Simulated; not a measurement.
# Band gap of InS (GaSe type monolayer) from density functionals to GW

Wanted: a ladder of band gaps for InS (GaSe type monolayer), cheapest first.

Program: an electronic-structure code. Level of theory: density functionals, hybrids and G0W0, plane waves, PAW. Results are calculated unless marked as measured.

### Step 1. Starting point

The cell holds 4 atoms: 2 In and 2 S. Its edges and angles: a = 3.875 Å, b = 3.875 Å, c = 33.600 Å, α = 90.0°, β = 90.0°, γ = 120.0°. Vacuum lies along c.

The structure was relaxed with PBE-D3(BJ). At the settings of the band run the largest force is still 0.07 eV/Å. The runs that relaxed it are not among those shown. The Coulomb interaction is cut off across the vacuum.

### Step 2. PBE on the 6×6×1 mesh

The cheap functional maps the bands first; the places of the edges decide which points the dearer methods must see.

This step: DFT, PBE, plane waves, PAW; PAW set soft_1.

File input.yaml:

```yaml
crystal:
  lattice:
    - [3.8746893249, 0.0, 0.0]
    - [-1.9373446625, 3.3555793872, 0.0]
    - [0.0, 0.0, 33.6]
  atoms:
    - { symbol: In, position: [0.3333333333, 0.6666666667, 0.5416468943] }
    - { symbol: In, position: [0.3333333333, 0.6666666667, 0.4583531057] }
    - { symbol: S, position: [0.6666666667, 0.3333333333, 0.5771881512] }
    - { symbol: S, position: [0.6666666667, 0.3333333333, 0.4228118488] }
  periodic: [true, true, false]
kpoints:
  mp_grid: { grid: [6, 6, 1] }
  band_path:
    path:
      - [0, 0, 0]
      - [0.5, 0, 0]
      - [0.3333333333333, 0.3333333333333, 0]
      - [0, 0, 0]
    npoints: 10
hamiltonian:
  xc: pbe
  pseudopotentials: { kind: paw, paw: { folder: soft_1 } }
scf:
  occupations: { method: fermi_dirac, width: 0.02 }
  n_extra_bands: 5
output:
  eigenvalues: true
  forces: true
  stress: true
  write_density: true
  write_potential: true
  elf: true
  volumetric_format: npy
```

Command:

```
$ dft run input.yaml --threads 8 --pin off --max-ram 17510MiB --backend cpu --events-out ev --progress --plain --runs-dir out
```

Numbers of over 12 decimals in the logs are rounded to 6 here.

The log of the run:

```text
scf.n_extra_bands = 5 over 19 filled bands (N_el = 38.0): the run solves 24 bands
Engine: dft, x86_64-unknown-linux-gnu
Pseudopotentials: kind: paw
Pseudopotential: In, paw, valence charge 13, recommended cutoff 420 eV (normal), soft_1/In.paw
Pseudopotential: S, paw, valence charge 6, recommended cutoff 420 eV (normal), soft_1/S.paw
Functional definition: PBE
  parameter kappa = 0.804
  parameter beta = 0.066725
  exchange = pbe_x(kappa = kappa, mu = beta*pi^2/3)
  correlation = pbe_c(beta = beta)
Crystal: 4 atoms, lattice volume = 436.861 Å³
Basis set: ecut = 420 eV, 8657 PW (Γ), exchange–correlation on 54×54×450 points (8 copies of the dense FFT grid, shifted against one another)
Bands: 24, of which v1, the nominal top of the filled ones, is band 19 counted from 1 (18 counted from 0)
Symmetry: 12 space group operations
Space group: P-6m2 (ITA 187), of the structure as read, at distance tolerance 7.6e-5 Å
k-points: 7 of 36 (time reversal used)
Non-local potential: In, projectors of the file, l = 0: 2, l = 1: 2, l = 2: 2, l = 3: 1
Non-local potential: S, projectors of the file, l = 0: 2, l = 1: 2, l = 2: 1
PAW form: soft (Blöchl's): semilocal exchange-correlation on the pseudo side does not see the compensation charge
PAW one-centre angular grid: In, 590 points (default); XC on 64 Gauss nodes
PAW one-centre angular grid: S, 110 points (default); XC on 64 Gauss nodes
Initial density: superposition of atomic densities (neutral atoms: chi_scale 0, normalization atom)
Initial wavefunctions: pseudopotential atomic-orbital guess
Functional: x = pbe(κ = 0.804, μ = 0.219515), c = pbe(β = 0.066725)
SCF iter   1: F=—  HF=-13002.891366 eV  |F-HF|=—  |Δ(HF+E_count)|=         —  Δρ=1.90e-2  dr2=3.37e0  ethr=3.10e-3  ⟨swp⟩=17.7  Hψ=1475  notcnv=0
preconditioner: auto → Resta (q_TF=auto, 1.816 Å⁻¹)  ε∞=1.7  [insulator: Δε(μ)=2.037 eV  Ē_g=13.421 eV  σ=0.020 eV  W_gap=1.00  n_scr=18 (ndim 8)  ℏωp=11.0 eV  f_vac=0.729  D(μ)=0.00/eV (n_scr^D=0)  ε∞_Penn≈1.7  vacuum switching on, ρ_ref=1.3e-2 e/Å³]
SCF iter   2: F=—  HF=-13002.231944 eV  |F-HF|=—  |Δ(HF+E_count)|=   6.59e-1  Δρ=1.01e-2  dr2=1.08e0  ethr=3.10e-3  ⟨swp⟩=5.0  Hψ=503  notcnv=0  defer=7
SCF iter   3: F=—  HF=-13002.077144 eV  |F-HF|=—  |Δ(HF+E_count)|=   1.55e-1  Δρ=5.15e-3  dr2=1.36e-1  ethr=2.84e-3  ⟨swp⟩=4.4  Hψ=382  notcnv=0  defer=7
SCF iter   4: F=—  HF=-13002.065563 eV  |F-HF|=—  |Δ(HF+E_count)|=   1.16e-2  Δρ=1.99e-3  dr2=1.39e-2  ethr=3.57e-4  ⟨swp⟩=3.7  Hψ=379  notcnv=0  defer=7
SCF iter   5: F=—  HF=-13002.066367 eV  |F-HF|=—  |Δ(HF+E_count)|=   8.04e-4  Δρ=2.80e-4  dr2=3.56e-4  ethr=3.65e-5  ⟨swp⟩=2.9  Hψ=298  notcnv=0  defer=7
SCF iter   6: F=—  HF=-13002.066534 eV  |F-HF|=—  |Δ(HF+E_count)|=   1.67e-4  Δρ=5.66e-5  dr2=1.78e-5  ethr=9.38e-7  ⟨swp⟩=3.3  Hψ=414  notcnv=0  defer=7
SCF iter   7: F=—  HF=-13002.066534 eV  |F-HF|=—  |Δ(HF+E_count)|=   7.33e-8  Δρ=1.13e-5  dr2=1.20e-6  ethr=4.69e-8  ⟨swp⟩=3.1  Hψ=359  notcnv=0  defer=6
SCF iter   8: F=-13002.066535 eV  HF=-13002.066535 eV  |F-HF|=1.20e-8  |Δ(HF+E_count)|=   8.56e-7  Δρ=2.90e-6  dr2=4.24e-8  ethr=2.63e-10  ⟨swp⟩=23.0  Hψ=2213  notcnv=0
SCF 1 converged in 8 iterations: F = -13002.066535 eV  dr2 = 4.24e-8
[...]
NSCF: frozen V_eff on 31 k-points
SCF converged after 8 iterations
Free energy (F): -13002.066535 eV
Harris-Foulkes:  -13002.066535 eV  (|F-HF|=1.20e-8)
Internal energy: -13002.066535 eV  (E = F + TS)
E sigma→0 (E₀):  -13002.066535 eV
Fermi energy:    -5.460655 eV
--- Per-component energies (eV) ---
  E_band       = -596.263138
  E_kinetic    = 646.663196
  E_local      = -64767.058623  (includes V_loc(G=0)·N_el)
  E_nonlocal   = 723.579212
  E_hartree    = 31858.875396
  E_xc         = -462.026374
  E_vxc        = -341.957651  (∫ρ·V_xc dr)
  E_paw        = -9636.849215  (= ΣΔE_a)
  E_vpaw       = -575.259564  (= ΣTr[D̂ρ^β])
  E_aug_tail   = 0.000293  (compensation charges beyond the density's cutoff)
  E_ewald      = 28634.749579
  E_smearing   = -0.000000  (= −TS)
  E_closure    = 0.000000  (closes the sum)
  Σ components = -13002.066535   (vs F -13002.066535, Δ=0.00e0)
--- Forces (eV/Å), atoms counted from 1 ---
  atom   1  In    -0.00000000    -0.00000000     0.06020422
  atom   2  In    -0.00000000    -0.00000000    -0.06020422
  atom   3  S      0.00000000     0.00000000     0.06728910
  atom   4  S      0.00000000     0.00000000    -0.06728910
  max |Σ_I F_I| component: 3.24e-17 eV/Å
--- 2D stress c σ (N/m, compression-positive) ---
        1.123916       0.000000       0.000000
        0.000000       1.123916       0.000000
        0.000000       0.000000       0.000000
  P = ½ c Tr σ = 1.1239 N/m
--- Band table (eV; the first three rows and the last of 7) ---
  k-point 0: bands = [... 15 lower, -7.1194, -7.0579, -7.0579, -6.4926, -4.5501, -3.1141, -0.7843, -0.7843, ... 1 higher]
  k-point 1: bands = [... 15 lower, -7.9813, -7.4052, -7.3134, -6.4074, -3.7010, -2.4524, -1.6392, -0.6910, ... 1 higher]
  k-point 2: bands = [... 15 lower, -8.1856, -7.9009, -7.7603, -6.6648, -3.6524, -3.4159, -1.6145, -1.1933, ... 1 higher]
  k-point 6: bands = [... 15 lower, -9.3508, -8.1884, -7.7792, -7.2946, -3.6757, -2.8666, -2.1400, -1.0937, ... 1 higher]
```

It took 2.2 s on 8 threads of INTEL XEON PLATINUM 8581C at 2.10GHz (Emerald Rapids), shared host; peak memory 0.96 GiB; 15 s of CPU time.

Numbers from this step:

```yaml
filled_bands: 19
gap: 1.854 eV
valence_top_at: k = (0.100, 0.100, 0.000)
conduction_bottom_at: Γ
least_direct_gap: 1.942 eV
cell_height: 33.60 Å
thickness_between_outer_atoms: 5.187 Å
ionisation_potential_top_face: 6.404 eV
electron_affinity_top_face: 4.550 eV
```

The gap is indirect, with the least direct gap 0.09 eV higher.

### Step 3. PBE+SOC on the 6×6×1 mesh

Spin-orbit coupling can split or shift the edges; a non-collinear run measures by how much.

This step: DFT, PBE with spin-orbit coupling, plane waves, PAW; PAW set soft_1.

File input.yaml:

```yaml
crystal:
  lattice:
    - [3.8746893249, 0.0, 0.0]
    - [-1.9373446625, 3.3555793872, 0.0]
    - [0.0, 0.0, 33.6]
  atoms:
    - { symbol: In, position: [0.3333333333, 0.6666666667, 0.5416468943] }
    - { symbol: In, position: [0.3333333333, 0.6666666667, 0.4583531057] }
    - { symbol: S, position: [0.6666666667, 0.3333333333, 0.5771881512] }
    - { symbol: S, position: [0.6666666667, 0.3333333333, 0.4228118488] }
  periodic: [true, true, false]
kpoints:
  mp_grid: { grid: [6, 6, 1] }
  band_path:
    path:
      - [0.0, 0.0, 0.0]
      - [0.5, 0.0, 0.0]
      - [0.3333333333, 0.3333333333, 0.0]
      - [0.1, 0.1, 0.0]
    npoints: 1
hamiltonian:
  xc: pbe
  pseudopotentials: { kind: paw_fr, paw: { folder: soft_1 } }
scf:
  occupations: { method: fixed }
  n_extra_bands: 10
magnetization:
  noncollinear: true
  spin_orbit: true
output:
  eigenvalues: true
  forces: true
  stress: true
```

The log of the run:

```text
[...]
non-collinear run that drives no moment, with spin-orbit: no starting moment large enough to seed its density (crystal.atoms[].spin), no starting occupations that ask for one, no magnetisation constraint and no magnetic field, so the semilocal B_xc is pinned to zero
Crystal: 4 atoms, lattice volume = 436.861 Å³
Basis set: ecut = 420 eV, 8657 PW (Γ), exchange–correlation on 54×54×450 points (8 copies of the dense FFT grid, shifted against one another)
Bands: 48, of which v1, the nominal top of the filled ones, is band 38 counted from 1 (37 counted from 0)
Symmetry: 12 space group operations + 12 with time reversal
[...]
k-points: 7 of 36 (time reversal used)
Projection manifold: j_resolved (fully-relativistic pseudo-atomic orbitals)
[...]
atom   1  In    -0.00000000    -0.00000000     0.05619729
  atom   2  In    -0.00000000    -0.00000000    -0.05619729
  atom   3  S      0.00000000     0.00000000     0.06084544
  atom   4  S      0.00000000     0.00000000    -0.06084544
  max |Σ_I F_I| component: 3.70e-17 eV/Å
--- 2D stress c σ (N/m, compression-positive) ---
        1.078569       0.000000       0.000000
        0.000000       1.078569       0.000000
        0.000000       0.000000       0.000000
  P = ½ c Tr σ = 1.0786 N/m
--- Band table (eV; the first three rows and the last of 7) ---
  k-point 0: bands = [... 34 lower, -7.0197, -7.0197, -6.4863, -6.4863, -4.5462, -4.5462, -3.1237, -3.1237, ... 6 higher]
  k-point 1: bands = [... 34 lower, -7.3140, -7.3140, -6.4049, -6.4049, -3.6968, -3.6968, -2.4646, -2.4646, ... 6 higher]
  k-point 2: bands = [... 34 lower, -7.7612, -7.7612, -6.6627, -6.6627, -3.6529, -3.6529, -3.4109, -3.4109, ... 6 higher]
  k-point 6: bands = [... 34 lower, -7.8019, -7.7608, -7.3022, -7.2829, -3.7105, -3.6323, -2.8767, -2.8465, ... 6 higher]
  ° read free of the cell's end (the report's vacuum.weakly_bound_levels)
[key lines of the parts left out:]
SCF converged after 9 iterations
Magnetization: |M| = 0.0000 μB,  M = (+0.0000, +0.0000, +0.0000) μB
Free energy (F): -13005.914398 eV
Fermi energy:    -6.404869 eV
```

The job ended after 6.1 s (8 threads; peak memory 2.4 GiB).

Numbers from this step:

```yaml
gap: 1.854 eV
valence_top_at: k = (0.100, 0.100, 0.000)
conduction_bottom_at: Γ
least_direct_gap: 1.940 eV
cell_height: 33.60 Å
thickness_between_outer_atoms: 5.187 Å
ionisation_potential_top_face: 6.400 eV
electron_affinity_top_face: 4.546 eV
```

The gap is that of PBE.

### Step 4. HSE06 on the 3×3×1 mesh

The screened hybrid is the usual rung above semilocal functionals: a quarter of exact exchange, cut off beyond a few ångström.

This step: DFT, HSE06, plane waves, PAW; PAW set soft_1.

Changes to input.yaml since step 3:

```diff
@@ -12,3 +12,3 @@
 kpoints:
-  mp_grid: { grid: [6, 6, 1] }
+  mp_grid: { grid: [3, 3, 1] }
   band_path:
@@ -21,13 +21,12 @@
 hamiltonian:
-  xc: pbe
-  pseudopotentials: { kind: paw_fr, paw: { folder: soft_1 } }
+  xc: hse06
+  pseudopotentials: { kind: paw, paw: { folder: soft_1 } }
 scf:
   occupations: { method: fixed }
-  n_extra_bands: 10
-magnetization:
-  noncollinear: true
-  spin_orbit: true
+  n_extra_bands: 5
 output:
   eigenvalues: true
-  forces: true
-  stress: true
+  write_density: true
+  write_potential: true
+  elf: true
+  volumetric_format: npy
```

The log of the run:

```text
[...]
exact exchange: scf.exx.singularity resolves to wigner_seitz, which cuts the screened interaction at the faces of the exchange supercell's Wigner-Seitz cell, so that each pair interacts once, at the shortest of its separations (the periodic images that this leaves out come, for a point-like exchange hole, to about 0.001 eV on a filled level). The cut falls within the interaction's reach, and what an exchange supercel [...]
[...]
Internal energy: -13010.894091 eV  (E = F + TS)
E sigma→0 (E₀):  -13010.894091 eV
Fermi energy:    -7.004368 eV
[...]
--- Band table (eV) ---
  k-point 0: bands = [... 15 lower, -7.7803, -7.7133, -7.7133, -7.0044, -4.2038, -2.7307, -0.3376, -0.3376, ... 1 higher]
  k-point 1: bands = [... 15 lower, -8.9508, -8.6279, -8.4794, -7.2205, -3.4524, -3.0003, -1.2659, -0.7927, ... 1 higher]
  k-point 2: bands = [... 15 lower, -10.1834, -8.9774, -8.5330, -7.8734, -3.5600, -2.4116, -1.8884, -0.7073, ... 1 higher]
  the weakly bound empty levels are not read free of the cell's end (exact_exchange)
[key lines of the parts left out:]
Free energy (F): -13010.894091 eV
```

It took 15 s on 8 threads; peak memory 1.1 GiB.

Numbers from this step:

```
gap                             : 2.731 eV
valence top at                  : k = (0.100, 0.100, 0.000)
conduction bottom at            : Γ
least direct gap                : 2.801 eV
ionisation potential (top face) : 6.934 eV
electron affinity (top face)    : 4.204 eV
```

The gap stands +0.88 eV against PBE.

### Step 5. G0W0@PBE, 6×6×1 mesh, 404 empty bands, screening to 55 eV, PAW set soft_1 files

Now the one-shot GW correction: screening in the RPA, then the self-energy of the levels asked for. This step takes PAW set soft_1 files.

This step: G0W0 on PBE, plane waves, PAW; PAW set soft_1.

File input.yaml:

```yaml
crystal:
  lattice:
    - [3.8746893249, 0.0, 0.0]
    - [-1.9373446625, 3.3555793872, 0.0]
    - [0.0, 0.0, 33.6]
  atoms:
    - { symbol: In, position: [0.3333333333, 0.6666666667, 0.5416468943] }
    - { symbol: In, position: [0.3333333333, 0.6666666667, 0.4583531057] }
    - { symbol: S, position: [0.6666666667, 0.3333333333, 0.5771881512] }
    - { symbol: S, position: [0.6666666667, 0.3333333333, 0.4228118488] }
  periodic: [true, true, false]
kpoints:
  mp_grid: { grid: [6, 6, 1] }
hamiltonian:
  xc: pbe
  pseudopotentials: { kind: paw, paw: { folder: soft_1 } }
scf:
  occupations: { method: fixed }
  convergence: { dr2_threshold: 1.0e-10 }
gw:
  n_empty_bands: 404
  ecut_chi: 55.0
  qp_bands: [v2, c2]
  qp_kpoints: band_edges
  screening: { model: contour_deformation }
```

The log of the run:

```text
[...]
Crystal: 4 atoms, lattice volume = 436.861 Å³
Basis set: ecut = 420 eV, 8657 PW (Γ)
Bands: 23, of which v1, the nominal top of the filled ones, is band 19 counted from 1 (18 counted from 0)
[... 1 set-up line as in the run before ...]
[...]
k-points: 7 of 36 (time reversal used)
[...]
1    21     -2.4524    -7.4734    -3.6264   -11.8409  0.7764    -1.6984    -1.7113  root
[...]
6    18     -7.7791   -17.6217     2.6559   -14.3444  0.7091    -8.4152    -8.4006  root
     6    19     -7.2946   -15.1387     1.3714   -13.0699  0.7598    -8.0027    -7.9920  root
     6    20     -3.6757    -7.2372    -3.0067   -10.7410  0.7812    -3.1739    -3.1786  root
     6    21     -2.8666   -10.4528    -3.5359   -15.0048  0.7658    -1.8257    -1.8505  root
[key lines of the parts left out:]
SCF converged after 11 iterations
Free energy (F): -13002.066605 eV
Fermi energy:    -6.407394 eV
```

Wall time 68 s (8 threads); peak memory 7.3 GiB; 8.1 min of CPU time.

This step gave:

| Property | Result |
| --- | --- |
| bands summed | 423 |
| plane waves in the screening matrix | 419 |
| G0W0 gap on the mesh | 3.187 eV |
| k of the valence top | 0, 0.1667, 0 |
| k of the conduction bottom | 0, 0, 0 |
| starting gap on the mesh | 1.857 eV |
| least direct G0W0 gap on the computed points | 3.281 eV |

The gap on the mesh goes from 1.86 eV to 3.19 eV, a correction of +1.33 eV. Between the two edge states, bare exchange in place of the xc potential would open the gap by 5.83 eV, and correlation takes back 4.50 eV.

### Step 6. Gap and cost by level

Times are wall times on 8 threads of INTEL XEON PLATINUM 8581C at 2.10GHz (Emerald Rapids), shared host, good to a factor of about two. G0W0 rows are gaps on the mesh, lowered by the amount that the mesh misses the start's edges, a rough step that assumes the same correction there, and left as they are where G0W0 moved an edge. Each GW time includes its own self-consistent start, and the row with a band path holds that path's cost.

```
   level   mesh  empty bands, cutoff  gap (eV)  least direct gap (eV)   time
     PBE  6×6×1                    -      1.85                   1.94  2.2 s
 PBE+SOC  6×6×1                    -      1.85                   1.94  6.1 s
   HSE06  3×3×1                    -      2.73                   2.80   15 s
G0W0@PBE  6×6×1           404, 55 eV      3.18                      -   68 s
```

### Step 7. What came out

```json
{"PBE": "1.85 eV", "PBE+SOC": "1.85 eV", "HSE06": "2.73 eV", "G0W0@PBE": "3.18 eV (423 bands)", "how G0W0 is read": "gap on the mesh, lowered by the amount that the mesh misses the start's edges, a rough step that assumes the same correction there", "known limits": "not at the basis limit; coarse mesh for a sheet; no spin-orbit coupling"}
```

In words: No functional comes within 0.25 eV of G0W0@PBE. Of the functionals, HSE06 lies nearest G0W0@PBE (−0.45 eV), at 0.22 times its time. Spin-orbit coupling changes the PBE gap by −0.0001 eV; only rows marked SOC hold it. Bands and cutoff are finite, so the gap is not at the basis limit. The miss can reach some tenths of an eV and take either sign; the mesh is an error of its own. The mesh in the plane is coarse for a sheet; gap and any exciton binding can still move on denser ones.

[Paths, hosts, dates, memory and timing lines, banners, echoed tables and standing remarks are left out of the program output.]

[Logs are printed without paths, hosts, clocks, repeated set-up lines and the standing remarks that a program may print on its own settings, such as how far it seeks lower states.]

[Runs of the session that timed out or met a known fault of the program may be left out.]

[Cells called generated may have been cut or substituted from an entry of the Crystallography Open Database or the Materials Project.]

[Hosts, paths, dates, database ids (printed as entryN), source tags and the programs' standing remarks are cut or masked in the printed files.]
